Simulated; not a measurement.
# Sb on Au(110), hollow start, 2x2 cell: work function, bands and core levels, part 3 of 3

Wanted: core-level shifts and unfolded surface bands for Sb on Au(110), hollow start, 2x2 cell. Spin–orbit coupling is left out of the bands throughout.

DFT, PBE, plane-wave PAW, scalar-relativistic; PAW set soft_1.

So far, work function, upper face (eV): step 2 (the clean face) 4.98; step 3 (relaxing the atoms) 4.72; step 4 (layer-resolved bands, DOS and potential) 4.72.

## 5. Z+1 stand-in on atom 3

System of this step: HgSbAu19. The cell holds 21 atoms: 1 Sb, 19 Au and 1 Hg. Cell: a = 8.320 Å, b = 5.883 Å, c = 22.633 Å, α = 90.0°, β = 90.0°, γ = 90.0°. It derives from Au. Regions: ad, 1 atom (1 Sb); L1, 4 atoms (3 Au and 1 Hg); L2, 4 atoms (4 Au); L3, 4 atoms (4 Au); rest, 8 atoms (8 Au). Vacuum lies along c.

An atom with a screened core hole acts much like the next element, so total energies with that element on different sites give core-level shifts.

Contents of input.yaml:

```yaml
crystal:
  lattice:
    - [8.32, 0.0, 0.0]
    - [0.0, 5.8831284195, 0.0]
    - [0.0, 0.0, 22.6331284195]
  atoms:
    - { symbol: Sb, position: [0.250045776, 0.25, 0.6464003679] }
    - { symbol: Au, position: [0.0053785152, -0.0042285541, 0.5916886468] }
    - { symbol: Hg, position: [0.4946277188, -0.0042674416, 0.5916843042] }
    - { symbol: Au, position: [0.0053785152, 0.5042285541, 0.5916886468] }
    - { symbol: Au, position: [0.4946277188, 0.5042674416, 0.5916843042] }
    - { symbol: Au, position: [0.2500172008, 0.25, 0.5217388137] }
    - { symbol: Au, position: [0.7499927051, 0.25, 0.530804775] }
    - { symbol: Au, position: [0.2499850335, 0.75, 0.5269873511] }
    - { symbol: Au, position: [0.7500122997, 0.75, 0.5367395274] }
    - { symbol: Au, position: [0.0, 0.0, 0.461339856] }
    - { symbol: Au, position: [0.5, 0.0, 0.461339856] }
    - { symbol: Au, position: [0.0, 0.5, 0.461339856] }
    - { symbol: Au, position: [0.5, 0.5, 0.461339856] }
    - { symbol: Au, position: [0.25, 0.25, 0.396356259] }
    - { symbol: Au, position: [0.75, 0.25, 0.396356259] }
    - { symbol: Au, position: [0.25, 0.75, 0.396356259] }
    - { symbol: Au, position: [0.75, 0.75, 0.396356259] }
    - { symbol: Au, position: [0.0, 0.0, 0.331372661] }
    - { symbol: Au, position: [0.5, 0.0, 0.331372661] }
    - { symbol: Au, position: [0.0, 0.5, 0.331372661] }
    - { symbol: Au, position: [0.5, 0.5, 0.331372661] }
kpoints:
  mp_grid: { grid: [6, 6, 1] }
scf:
  occupations: { method: fermi_dirac, width: 0.05 }
  n_extra_bands: 18
hamiltonian:
  xc: pbe
  pseudopotentials: { kind: paw, paw: { folder: soft_1 } }
output:
  forces: true
  write_potential: true
  volumetric_format: []
efield:
  axis: 3
  dipole_correction: true
```

On the command line:

```sh
$ dft run input.yaml --threads 8 --pin off --max-ram 40960MiB --backend cuda --events-out ev --progress --plain --runs-dir out
```

Wall time 4.3 s (1 × NVIDIA GB200 with 8 threads of Arm Neoverse V2, shared host); peak memory 1.9 GiB; 16 s of CPU time.

This step gave:

| Item | Value |
| --- | --- |
| free energy | -270168.3569 eV |
| energy at zero smearing | -270168.3282 eV |
| smearing term TS | 0.05739 eV |
| Fermi energy | 3.349 eV |
| symmetry operations | 1 |

## 6. Z+1 stand-in on atom 4

System of this step: HgSbAu19. The cell holds 21 atoms: 1 Sb, 19 Au and 1 Hg. Its edges and angles: a = 8.320 Å, b = 5.883 Å, c = 22.633 Å, α = 90.0°, β = 90.0°, γ = 90.0°. It derives from Au. Regions: ad, 1 atom (1 Sb); L1, 4 atoms (3 Au and 1 Hg); L2, 4 atoms (4 Au); L3, 4 atoms (4 Au); rest, 8 atoms (8 Au). Vacuum lies along c.

The same swap on atom 4.

Edit input.yaml of step 5 so:

```diff
@@ -8,4 +8,4 @@
     - { symbol: Au, position: [0.0053785152, -0.0042285541, 0.5916886468] }
-    - { symbol: Hg, position: [0.4946277188, -0.0042674416, 0.5916843042] }
-    - { symbol: Au, position: [0.0053785152, 0.5042285541, 0.5916886468] }
+    - { symbol: Au, position: [0.4946277188, -0.0042674416, 0.5916843042] }
+    - { symbol: Hg, position: [0.0053785152, 0.5042285541, 0.5916886468] }
     - { symbol: Au, position: [0.4946277188, 0.5042674416, 0.5916843042] }
```

Wall time 4.3 s (1 × NVIDIA GB200 with 8 threads); peak memory 1.8 GiB.

This step gave:

| Item | Value |
| --- | --- |
| free energy | -270168.3571 eV |
| energy at zero smearing | -270168.3284 eV |

## 7. Z+1 stand-in on atom 10

System of this step: HgSbAu19. The cell holds 21 atoms: 1 Sb, 19 Au and 1 Hg. Its edges and angles: a = 8.320 Å, b = 5.883 Å, c = 22.633 Å, α = 90.0°, β = 90.0°, γ = 90.0°. It derives from Au. Regions: ad, 1 atom (1 Sb); L1, 4 atoms (4 Au); L2, 4 atoms (4 Au); L3, 4 atoms (1 Hg and 3 Au); rest, 8 atoms (8 Au). Vacuum lies along c.

The same swap on atom 10.

Edit input.yaml of step 6 so:

```diff
@@ -9,3 +9,3 @@
     - { symbol: Au, position: [0.4946277188, -0.0042674416, 0.5916843042] }
-    - { symbol: Hg, position: [0.0053785152, 0.5042285541, 0.5916886468] }
+    - { symbol: Au, position: [0.0053785152, 0.5042285541, 0.5916886468] }
     - { symbol: Au, position: [0.4946277188, 0.5042674416, 0.5916843042] }
@@ -15,3 +15,3 @@
     - { symbol: Au, position: [0.7500122997, 0.75, 0.5367395274] }
-    - { symbol: Au, position: [0.0, 0.0, 0.461339856] }
+    - { symbol: Hg, position: [0.0, 0.0, 0.461339856] }
     - { symbol: Au, position: [0.5, 0.0, 0.461339856] }
```

Wall time 4.5 s (1 × NVIDIA GB200 with 8 threads); peak memory 1.9 GiB; 16 s of CPU time.

Numbers from this step:

| Item | Value |
| --- | --- |
| free energy | -270168.2499 eV |
| energy at zero smearing | -270168.2202 eV |
| smearing term TS | 0.05932 eV |
| Fermi energy | 3.311 eV |

## 8. Shifts from the Z+1 runs

An atom with a screened core hole acts like the next element, so the difference of two such total energies is the shift between the two sites; positive is more bound. Shifts count from the last listed atom of each element.

```
atom   region  replaced by  shell meant  free energy (eV)  shift (eV)
 Au3  layer 1           Hg           4f       -270168.357       -0.11
 Au4  layer 1           Hg           4f       -270168.357       -0.11
Au10  layer 3           Hg           4f       -270168.250       +0.00
```

The stand-in's nearest image is 5.9 Å away. The method gives no absolute levels and the same shift for every shell of an atom. Sites with equal energies can be equivalent by symmetry.

## 9. Summary of results

| Item | Value |
| --- | --- |
| work function | 4.72 eV (other face 5.00 eV) |
| change from the clean face | -0.26 eV |
| Au 5d centre of the filled part above −10 eV, from the plotted curve, layer 3 | -3.79 eV |
| Au 5d centre of the filled part above −10 eV, from the plotted curve, layer 1 | -3.59 eV |
| Au core shifts among the listed atoms, from the last listed one | -0.11 to +0.00 eV |

In words: The Fermi level of Sb on Au(110), hollow start, 2x2 cell lies 4.72 eV (other face 5.00 eV) below the vacuum, a change of -0.26 eV from the clean face. The sign fits the charge transfer: Sb is less electronegative than the metal and gives charge to it, a dipole that lowers the barrier. Only the strongest levels a point were stored, too few to count surface states. After relaxation Sb1 stands 1.24 Å above the top layer, bonded to 5 Au atoms at 2.81 Å. The bare lower face differs from the lower face of the clean 1×1 slab by 0.00 eV, a measure of the error from mesh and slab. Core shifts by the Z+1 route: Au -0.11 to +0.00 eV. At 21.2 eV the valence spectrum has its highest listed peaks within 10.8 eV at 2.6 eV (Au 5d) and 3.9 eV (Au 5d). At 1486.7 eV the valence spectrum has its highest listed peaks within 13 eV at 2.5 eV (Au 5d) and 3.9 eV (Au 5d). The shell named is the one with most of the intensity, cross sections included, not always the one with most states there. Semilocal functionals put filled localised shells such as Sb 4d too near the top of the filled states. Spin–orbit coupling is left out, which matters for the heavy atoms here. The slab's own atoms span 5.9 Å, so bulk bands appear as a few quantum-well levels, and states of the two faces can mix.

[Logs are printed without paths, hosts, clocks, repeated set-up lines and the standing remarks that a program may print on its own settings, such as how far it seeks lower states.]

[Hosts, paths, dates, database ids (printed as entryN), source tags and the programs' standing remarks are cut or masked in the printed files.]

[Maps of the electrostatic potential energy from the program leave out the sawtooth potential of an applied field or a dipole correction, so their vacuum need not be flat; work functions include it.]
